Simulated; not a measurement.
## Generalised stacking fault on (110) of a KCl-RbCl solid solution (80 atoms): a short ab initio trajectory

Aim: follow generalised stacking fault on (110) of a KCl-RbCl solid solution (80 atoms) for a short time with forces from DFT, then look at structure and electrons in the last frame.

Program: an electronic-structure code. Level of theory: Kohn-Sham DFT, PBE, PAW (set soft_2), plane waves. Results are calculated unless marked as measured.

**1. Set-up**

The cell holds 80 atoms: 13 Rb, 40 Cl and 27 K. Its edges and angles: a = 7.339 Å, b = 10.379 Å, c = 26.194 Å, α = 90.0°, β = 84.0°, γ = 90.0°. It derives from KCl and RbCl. CsCl-type KCl lattice (a = 3.6697 Å, the value set for the mixture), cell with z along [110], 2 x 2 x 5 periods; the third cell vector is tilted by 0.750 of [001] and lengthened by 0.1 Å, so the cell holds one fault; displaced by a Gaussian of 0.01 Å; 13 of 40 K sites given to Rb at random (lattice constant by Vegard's rule between KCl and RbCl).

What the set-up can't give: The host structure and its lattice constant were typed by rule, without a check against the phase diagram.

**2. Dynamics started at 600 K**

A Nosé–Hoover thermostat steers the temperature while disturbing the dynamics little. The time step is 2.0 fs.

input.yaml

```yaml
crystal:
  lattice:
    - [7.3394, 0.0, 0.0]
    - [0.0, 10.37948, 0.0]
    - [2.75228, 0.0, 26.0487]
  atoms:
    - { symbol: Rb, position: [0.62578, 0.00092, 0.99566] }
    - { symbol: Cl, position: [0.21216, 0.00062, 0.09925] }
    - { symbol: K, position: [0.12708, 0.99894, 0.99608] }
    - { symbol: Cl, position: [0.71398, 0.9991, 0.09992] }
    - { symbol: K, position: [0.62423, 0.49869, 0.99572] }
    - { symbol: Cl, position: [0.21426, 0.49817, 0.09923] }
    - { symbol: K, position: [0.12409, 0.49943, 0.99551] }
    - { symbol: Cl, position: [0.71574, 0.49891, 0.09929] }
    - { symbol: K, position: [0.96438, 0.25071, 0.09866] }
    - { symbol: Cl, position: [0.17667, 0.24935, 0.19882] }
    - { symbol: Rb, position: [0.46283, 0.24975, 0.0991] }
    - { symbol: Cl, position: [0.67706, 0.24953, 0.19853] }
    - { symbol: K, position: [0.92741, 0.99888, 0.19899] }
    - { symbol: Cl, position: [0.13884, 0.00132, 0.29812] }
    - { symbol: Rb, position: [0.42521, 0.00078, 0.19902] }
    - { symbol: Cl, position: [0.63837, 0.99887, 0.29884] }
    - { symbol: K, position: [0.96133, 0.74814, 0.09963] }
    - { symbol: Cl, position: [0.17431, 0.75033, 0.19914] }
    - { symbol: K, position: [0.46438, 0.75142, 0.09866] }
    - { symbol: Cl, position: [0.67658, 0.74958, 0.1989] }
    - { symbol: K, position: [0.92506, 0.50196, 0.19937] }
    - { symbol: Cl, position: [0.13785, 0.49997, 0.29846] }
    - { symbol: K, position: [0.42551, 0.50155, 0.19845] }
    - { symbol: Cl, position: [0.63872, 0.49973, 0.29901] }
    - { symbol: K, position: [0.88636, 0.24855, 0.29879] }
    - { symbol: Cl, position: [0.10014, 0.25023, 0.39814] }
    - { symbol: K, position: [0.38928, 0.24952, 0.29866] }
    - { symbol: Cl, position: [0.59839, 0.25172, 0.39778] }
    - { symbol: Rb, position: [0.84807, 0.99859, 0.39799] }
    - { symbol: Cl, position: [0.06309, 0.00269, 0.49788] }
    - { symbol: Rb, position: [0.34759, 0.00218, 0.39826] }
    - { symbol: Cl, position: [0.56363, 0.99894, 0.49801] }
    - { symbol: K, position: [0.88822, 0.74991, 0.29759] }
    - { symbol: Cl, position: [0.09903, 0.75149, 0.3978] }
    - { symbol: Rb, position: [0.38808, 0.75012, 0.2985] }
    - { symbol: Cl, position: [0.60096, 0.7496, 0.39834] }
    - { symbol: K, position: [0.85143, 0.50076, 0.39757] }
    - { symbol: Cl, position: [0.06073, 0.49905, 0.49769] }
    - { symbol: K, position: [0.35153, 0.49924, 0.39807] }
    - { symbol: Cl, position: [0.56257, 0.50026, 0.49752] }
    - { symbol: Rb, position: [0.81358, 0.24981, 0.49807] }
    - { symbol: Cl, position: [0.02454, 0.24918, 0.5978] }
    - { symbol: K, position: [0.31411, 0.25017, 0.49754] }
    - { symbol: Cl, position: [0.52694, 0.24835, 0.59776] }
    - { symbol: K, position: [0.77683, 0.99892, 0.59714] }
    - { symbol: Cl, position: [0.99033, 0.99979, 0.6969] }
    - { symbol: K, position: [0.27933, 0.99889, 0.59774] }
    - { symbol: Cl, position: [0.487, 0.00089, 0.6967] }
    - { symbol: K, position: [0.81513, 0.75044, 0.49765] }
    - { symbol: Cl, position: [0.02542, 0.74896, 0.59783] }
    - { symbol: K, position: [0.31599, 0.75048, 0.49779] }
    - { symbol: Cl, position: [0.5252, 0.74877, 0.59786] }
    - { symbol: K, position: [0.77577, 0.49884, 0.59711] }
    - { symbol: Cl, position: [0.9885, 0.4991, 0.69631] }
    - { symbol: Rb, position: [0.27621, 0.49942, 0.59705] }
    - { symbol: Cl, position: [0.4878, 0.50057, 0.69699] }
    - { symbol: Rb, position: [0.73925, 0.25001, 0.69702] }
    - { symbol: Cl, position: [0.94934, 0.24898, 0.79682] }
    - { symbol: K, position: [0.23846, 0.24964, 0.69698] }
    - { symbol: Cl, position: [0.45252, 0.25107, 0.79683] }
    - { symbol: K, position: [0.70253, 0.00029, 0.79629] }
    - { symbol: Cl, position: [0.91308, 0.9996, 0.89657] }
    - { symbol: K, position: [0.20272, 0.00109, 0.79594] }
    - { symbol: Cl, position: [0.41476, 0.00119, 0.896] }
    - { symbol: Rb, position: [0.73676, 0.74889, 0.69675] }
    - { symbol: Cl, position: [0.94838, 0.74988, 0.79577] }
    - { symbol: K, position: [0.24061, 0.74961, 0.69764] }
    - { symbol: Cl, position: [0.4517, 0.74917, 0.79655] }
    - { symbol: Rb, position: [0.70034, 0.50013, 0.79658] }
    - { symbol: Cl, position: [0.91587, 0.50137, 0.89549] }
    - { symbol: Rb, position: [0.20288, 0.50019, 0.79643] }
    - { symbol: Cl, position: [0.41585, 0.49923, 0.89666] }
    - { symbol: K, position: [0.66214, 0.24854, 0.89646] }
    - { symbol: Cl, position: [0.8775, 0.24951, 0.99587] }
    - { symbol: K, position: [0.16499, 0.24925, 0.89615] }
    - { symbol: Cl, position: [0.37565, 0.2492, 0.99604] }
    - { symbol: K, position: [0.66507, 0.74971, 0.89558] }
    - { symbol: Cl, position: [0.8756, 0.74949, 0.99572] }
    - { symbol: Rb, position: [0.16549, 0.75033, 0.89632] }
    - { symbol: Cl, position: [0.3789, 0.75161, 0.99571] }
kpoints:
  mp_grid: { grid: [1, 1, 1] }
hamiltonian:
  xc: pbe
scf:
  occupations: { method: gaussian, width: 0.025 }
output:
  forces: true
md:
  timestep: 2.0
  n_steps: 48
  ensemble: nvt_nose_hoover
  temperature: 600
  initial_velocities: maxwell_boltzmann
  seed: 3645
```

Launch:

```console
$ dft run input.yaml --threads 8 --pin off --max-ram 15872MiB --backend cpu --events-out ev --progress --plain --runs-dir out
```

Numbers of over 12 decimals in the logs are rounded to 6 here.

The log of the run:

```text
Warning: md: disabling space-group detection — thermal motion breaks the input geometry's symmetry, so no spatial operation reduces the k-mesh or symmetrises the density; time reversal is kept, so that k and −k are solved as one point where they differ and the mesh holds both, and exact exchange and, on two spinor components, a DFT+U term hold to it where the run has them: [...]
Engine: dft, aarch64-unknown-linux-gnu
Pseudopotentials: kind: paw
Pseudopotential: Rb, paw, valence charge 9, recommended cutoff 420 eV (normal), Rb.paw
Pseudopotential: Cl, paw, valence charge 7, recommended cutoff 420 eV (normal), Cl.paw
Pseudopotential: K, paw, valence charge 9, recommended cutoff 420 eV (normal), K.paw
[... 5 lines on functional and potentials left out ...]
Crystal: 80 atoms, lattice volume = 1984.368 Å³
Basis set: ecut = 420 eV, 38797 PW (Γ), exchange–correlation on 100×144×360 points (8 copies of the dense FFT grid, shifted against one another)
Bands: 400, of which v1, the nominal top of the filled ones, is band 320 counted from 1 (319 counted from 0)
Symmetry: 1 space group operations
k-points: 1
[... 7 lines on functional and potentials left out ...]
Initial density: superposition of atomic densities (neutral atoms: chi_scale 0, normalization atom), corrected by the library's trained network
Initial wavefunctions: pseudopotential atomic-orbital guess
Functional: x = pbe(κ = 0.804, μ = 0.219515), c = pbe(β = 0.066725)
SCF iter   1: F=—  HF=-127317.776145 eV  |F-HF|=—  |Δ(HF+E_count)|=         —  Δρ=1.76e-3  dr2=6.66e-2  ethr=1.77e-3  ⟨swp⟩=11.0  Hψ=2217  notcnv=0  defer=44
preconditioner: auto → Resta (q_TF=auto, 2.259 Å⁻¹)  ε∞=2.9  [insulator: Δε(μ)=5.560 eV  Ē_g=14.155 eV  σ=0.025 eV  W_gap=1.00  n_scr=392 (ndim 8)  ℏωp=19.7 eV  f_vac=0.000  D(μ)=0.00/eV (n_scr^D=0)  ε∞_Penn≈2.9]
SCF iter   2: F=—  HF=-127317.726948 eV  |F-HF|=—  |Δ(HF+E_count)|=   4.92e-2  Δρ=8.69e-4  dr2=1.55e-2  ethr=1.04e-5  ⟨swp⟩=2.0  Hψ=740  notcnv=0  defer=61
SCF iter   3: F=—  HF=-127317.730067 eV  |F-HF|=—  |Δ(HF+E_count)|=   3.12e-3  Δρ=2.76e-4  dr2=2.14e-3  ethr=2.42e-6  ⟨swp⟩=3.0  Hψ=749  notcnv=0  defer=61
SCF iter   4: F=—  HF=-127317.731088 eV  |F-HF|=—  |Δ(HF+E_count)|=   1.02e-3  Δρ=6.18e-5  dr2=1.24e-4  ethr=3.34e-7  ⟨swp⟩=2.0  Hψ=449  notcnv=0  defer=61
SCF iter   5: F=—  HF=-127317.731118 eV  |F-HF|=—  |Δ(HF+E_count)|=   2.99e-5  Δρ=1.27e-5  dr2=3.51e-6  ethr=1.94e-8  ⟨swp⟩=2.0  Hψ=609  notcnv=0  defer=61
SCF iter   6: F=—  HF=-127317.730747 eV  |F-HF|=—  |Δ(HF+E_count)|=   3.71e-4  Δρ=3.58e-6  dr2=2.47e-7  ethr=5.48e-10  ⟨swp⟩=2.0  Hψ=649  notcnv=0  defer=61
SCF iter   7: F=-127317.730747 eV  HF=-127317.730747 eV  |F-HF|=5.38e-9  |Δ(HF+E_count)|=   2.41e-7  Δρ=1.03e-6  dr2=2.09e-8  ethr=1.25e-11  ⟨swp⟩=4.0  Hψ=1159  notcnv=0
SCF 1 converged in 7 iterations: F = -127317.730747 eV  dr2 = 2.09e-8
  greatest PAW one-centre occupation: 0.988 electrons in one spin orbital (limit 2), on the K atom at site 8 (counted from 0), in its partial waves of l = 0
md step     0: t =     0.00 fs  T =   600.0 K  F+E_penalty+E_count = -127317.73074712 eV  E_kin = 6.126924 eV  conserved = -127311.60382317 eV  (7 SCF iters)
[... from here on, the SCF cycles and remarks between the steps are left out ...]
md step     1: t =     2.00 fs  T =   600.7 K  F+E_penalty+E_count = -127317.73794821 eV  E_kin = 6.134125 eV  conserved = -127311.60382269 eV  (6 SCF iters)
md step     2: t =     4.00 fs  T =   598.2 K  F+E_penalty+E_count = -127317.71215700 eV  E_kin = 6.108362 eV  conserved = -127311.60379160 eV  (6 SCF iters)
md step     3: t =     6.00 fs  T =   592.5 K  F+E_penalty+E_count = -127317.65376387 eV  E_kin = 6.050039 eV  conserved = -127311.60373551 eV  (6 SCF iters)
md step     4: t =     8.00 fs  T =   583.7 K  F+E_penalty+E_count = -127317.56364064 eV  E_kin = 5.960074 eV  conserved = -127311.60365563 eV  (7 SCF iters)
md step     5: t =    10.00 fs  T =   571.9 K  F+E_penalty+E_count = -127317.44311360 eV  E_kin = 5.839862 eV  conserved = -127311.60354838 eV  (2 SCF iters)
md step     6: t =    12.00 fs  T =   557.3 K  F+E_penalty+E_count = -127317.29393830 eV  E_kin = 5.691241 eV  conserved = -127311.60341580 eV  (3 SCF iters)
md step     7: t =    14.00 fs  T =   540.2 K  F+E_penalty+E_count = -127317.11827564 eV  E_kin = 5.516465 eV  conserved = -127311.60326211 eV  (2 SCF iters)
md step     8: t =    16.00 fs  T =   520.8 K  F+E_penalty+E_count = -127316.91866751 eV  E_kin = 5.318176 eV  conserved = -127311.60308566 eV  (3 SCF iters)
md step     9: t =    18.00 fs  T =   499.4 K  F+E_penalty+E_count = -127316.69801076 eV  E_kin = 5.099369 eV  conserved = -127311.60289102 eV  (2 SCF iters)
md step    10: t =    20.00 fs  T =   476.3 K  F+E_penalty+E_count = -127316.45952809 eV  E_kin = 4.863351 eV  conserved = -127311.60268454 eV  (6 SCF iters)
md step    11: t =    22.00 fs  T =   451.8 K  F+E_penalty+E_count = -127316.20673434 eV  E_kin = 4.613723 eV  conserved = -127311.60245738 eV  (3 SCF iters)
md step    12: t =    24.00 fs  T =   426.4 K  F+E_penalty+E_count = -127315.94339537 eV  E_kin = 4.354309 eV  conserved = -127311.60221376 eV  (3 SCF iters)
md step    13: t =    26.00 fs  T =   400.4 K  F+E_penalty+E_count = -127315.67348215 eV  E_kin = 4.089109 eV  conserved = -127311.60196122 eV  (3 SCF iters)
md step    14: t =    28.00 fs  T =   374.3 K  F+E_penalty+E_count = -127315.40111320 eV  E_kin = 3.822257 eV  conserved = -127311.60169851 eV  (2 SCF iters)
md step    15: t =    30.00 fs  T =   348.4 K  F+E_penalty+E_count = -127315.13049000 eV  E_kin = 3.557937 eV  conserved = -127311.60143550 eV  (3 SCF iters)
md step    16: t =    32.00 fs  T =   323.2 K  F+E_penalty+E_count = -127314.86582132 eV  E_kin = 3.300324 eV  conserved = -127311.60117637 eV  (2 SCF iters)
md step    17: t =    34.00 fs  T =   299.0 K  F+E_penalty+E_count = -127314.61123819 eV  E_kin = 3.053499 eV  conserved = -127311.60092679 eV  (2 SCF iters)
md step    18: t =    36.00 fs  T =   276.3 K  F+E_penalty+E_count = -127314.37070062 eV  E_kin = 2.821360 eV  conserved = -127311.60069380 eV  (2 SCF iters)
md step    19: t =    38.00 fs  T =   255.4 K  F+E_penalty+E_count = -127314.14789813 eV  E_kin = 2.607531 eV  conserved = -127311.60048437 eV  (2 SCF iters)
md step    20: t =    40.00 fs  T =   236.5 K  F+E_penalty+E_count = -127313.94614773 eV  E_kin = 2.415274 eV  conserved = -127311.60030426 eV  (6 SCF iters)
md step    21: t =    42.00 fs  T =   220.1 K  F+E_penalty+E_count = -127313.76829363 eV  E_kin = 2.247389 eV  conserved = -127311.60015928 eV  (3 SCF iters)
md step    22: t =    44.00 fs  T =   206.3 K  F+E_penalty+E_count = -127313.61661505 eV  E_kin = 2.106137 eV  conserved = -127311.60005526 eV  (2 SCF iters)
md step    23: t =    46.00 fs  T =   195.2 K  F+E_penalty+E_count = -127313.49274743 eV  E_kin = 1.993165 eV  conserved = -127311.59999583 eV  (3 SCF iters)
[...]
md step    41: t =    82.00 fs  T =   316.0 K  F+E_penalty+E_count = -127314.35146767 eV  E_kin = 3.226804 eV  conserved = -127311.60232725 eV  (2 SCF iters)
md step    42: t =    84.00 fs  T =   323.4 K  F+E_penalty+E_count = -127314.39817801 eV  E_kin = 3.302327 eV  conserved = -127311.60231650 eV  (3 SCF iters)
md step    43: t =    86.00 fs  T =   329.5 K  F+E_penalty+E_count = -127314.43200355 eV  E_kin = 3.364542 eV  conserved = -127311.60228284 eV  (2 SCF iters)
md step    44: t =    88.00 fs  T =   334.3 K  F+E_penalty+E_count = -127314.45305778 eV  E_kin = 3.413407 eV  conserved = -127311.60222688 eV  (3 SCF iters)
md step    45: t =    90.00 fs  T =   337.8 K  F+E_penalty+E_count = -127314.46184811 eV  E_kin = 3.449321 eV  conserved = -127311.60214940 eV  (2 SCF iters)
md step    46: t =    92.00 fs  T =   340.1 K  F+E_penalty+E_count = -127314.45923786 eV  E_kin = 3.473082 eV  conserved = -127311.60205296 eV  (2 SCF iters)
md step    47: t =    94.00 fs  T =   341.4 K  F+E_penalty+E_count = -127314.44640274 eV  E_kin = 3.485840 eV  conserved = -127311.60194222 eV  (3 SCF iters)
md step    48: t =    96.00 fs  T =   341.7 K  F+E_penalty+E_count = -127314.42478298 eV  E_kin = 3.489044 eV  conserved = -127311.60182115 eV  (6 SCF iters)
SCF converged after 6 iterations
Free energy (F): -127314.424783 eV
Harris-Foulkes:  -127314.424783 eV  (|F-HF|=1.04e-8)
Internal energy: -127314.424783 eV  (E = F + TS)
E sigma→0 (E₀):  -127314.424783 eV
Fermi energy:    6.525979 eV
--- Per-component energies (eV) ---
  E_band       = -3474.592005
  E_kinetic    = 15965.760819
  E_local      = -28004.559504  (includes V_loc(G=0)·N_el)
  E_nonlocal   = 3740.479814
  E_hartree    = 8595.484142
  E_xc         = -9716.662502
  E_vxc        = -11225.790348  (∫ρ·V_xc dr)
  E_paw        = -81522.479610  (= ΣΔE_a)
  E_vpaw       = -1141.455042  (= ΣTr[D̂ρ^β])
  E_aug_tail   = 0.003484  (compensation charges beyond the density's cutoff)
  E_ewald      = -36372.451426
  E_smearing   = -0.000000  (= −TS)
  E_closure    = 0.000000  (closes the sum)
  Σ components = -127314.424783   (vs F -127314.424783, Δ=0.00e0)
--- Forces (eV/Å), atoms counted from 1 ---
  atom   1  Rb    -0.28566480     0.05310561     0.20280309
  atom   2  Cl     0.07622115    -0.00641345    -0.21940150
  atom   3  K      0.23260454    -0.03706263     0.52450892
  atom   4  Cl    -0.32118342     0.46677890    -0.30371406
  atom   5  K     -0.09977779    -0.19425099     0.05580357
  atom   6  Cl     0.20255412    -0.44209852    -0.48945771
  atom   7  K     -0.07060410     0.46113885     0.23772731
  atom   8  Cl    -0.23588951    -0.05164617    -0.43544399
  atom   9  K      0.04200586     0.17584445    -0.27408643
  atom  10  Cl     0.05608896    -0.60486980    -0.64183589
  atom  11  Rb     0.06769014     0.14389854    -0.22431672
  atom  12  Cl    -0.41585118    -0.28804341    -0.37201558
  atom  13  K      0.35662187    -0.24860692     0.10410682
  atom  14  Cl    -0.05341302    -0.01390276    -0.76530247
[...]
atom  79  Rb    -0.01371198    -0.42938575    -0.02497692
  atom  80  Cl    -0.05309373     0.06110375     0.08519664
  max |Σ_I F_I| component: 1.94e-5 eV/Å
--- MD trajectory: 48 steps, t = 0.0 → 96.0 fs ---
  final state: T = 341.7 K   F+E_penalty+E_count = -127314.42478298 eV   E_kin = 3.489044 eV
  conserved energy: peak-to-peak 3.840e-3 eV (4.800e-5 eV/atom) over 96.0 fs
```

It took 4.9 min on 8 threads of Arm Neoverse V2, shared host; peak memory 2.6 GiB; 37 min of CPU time.

The column dr2 measures how far the density is from self-consistency, as an energy; F and HF (Harris–Foulkes) agree once it is small.

The program notes that it switched symmetry off.

The trajectory, sampled:

```csv
time (fs),T (K),potential (meV/atom),conserved (meV/atom)
0.0,600,0.0,0.00
6.0,592,1.0,0.00
12.0,557,5.5,0.01
20.0,476,15.9,0.01
26.0,400,25.7,0.02
32.0,323,35.8,0.03
38.0,255,44.8,0.04
44.0,206,51.4,0.05
52.0,179,55.5,0.05
58.0,188,55.0,0.04
64.0,214,52.2,0.03
70.0,250,48.5,0.03
76.0,287,44.9,0.02
84.0,323,41.7,0.02
90.0,338,40.9,0.02
96.0,342,41.3,0.03
```

Mean square displacement from the first frame to the last: Rb 0.059 Å², Cl 0.067 Å², K 0.067 Å².

Table of mean square displacement by time lag:

```csv
time lag (fs),Cl (Å²),K (Å²),Rb (Å²)
2.0,1.0e-4,7.7e-5,3.9e-5
4.0,4.0e-4,3.1e-4,1.6e-4
6.0,8.8e-4,6.8e-4,3.5e-4
8.0,0.00154,0.00120,6.2e-4
10.0,0.00238,0.00185,9.6e-4
12.0,0.00338,0.00262,0.00137
14.0,0.00452,0.00352,0.00186
16.0,0.00580,0.00452,0.00241
18.0,0.00721,0.00562,0.00303
20.0,0.00872,0.00682,0.00371
22.0,0.0103,0.00810,0.00446
24.0,0.0120,0.00946,0.00526
26.0,0.0138,0.0109,0.00612
28.0,0.0156,0.0124,0.00704
30.0,0.0174,0.0139,0.00801
32.0,0.0193,0.0154,0.00903
34.0,0.0212,0.0170,0.0101
36.0,0.0231,0.0186,0.0112
38.0,0.0250,0.0203,0.0124
40.0,0.0268,0.0219,0.0136
42.0,0.0287,0.0236,0.0148
44.0,0.0305,0.0252,0.0161
46.0,0.0322,0.0268,0.0175
48.0,0.0340,0.0285,0.0188
```

Over the second half of 96 fs the temperature averages 261 K, rising from about 183 to 337 K (means over the first and last quarter of that half). The conserved energy stays within 0.048 meV/atom, peak to peak. From first frame to last Cl has the largest mean square displacement, 0.067 Å² at the end; the farthest move is 0.54 Å. The mean temperature of 261 K lies well off the 600 K of the input, so the thermostat hasn't yet brought the run to equilibrium. The run spans 0.10 ps, too short for its means to be equilibrium values.

(Part 1 of 2 ends here.)

[Logs are printed without paths, hosts, clocks, repeated set-up lines and the standing remarks that a program may print on its own settings, such as how far it seeks lower states.]

[Hosts, paths, dates, database ids (printed as entryN), source tags and the programs' standing remarks are cut or masked in the printed files.]
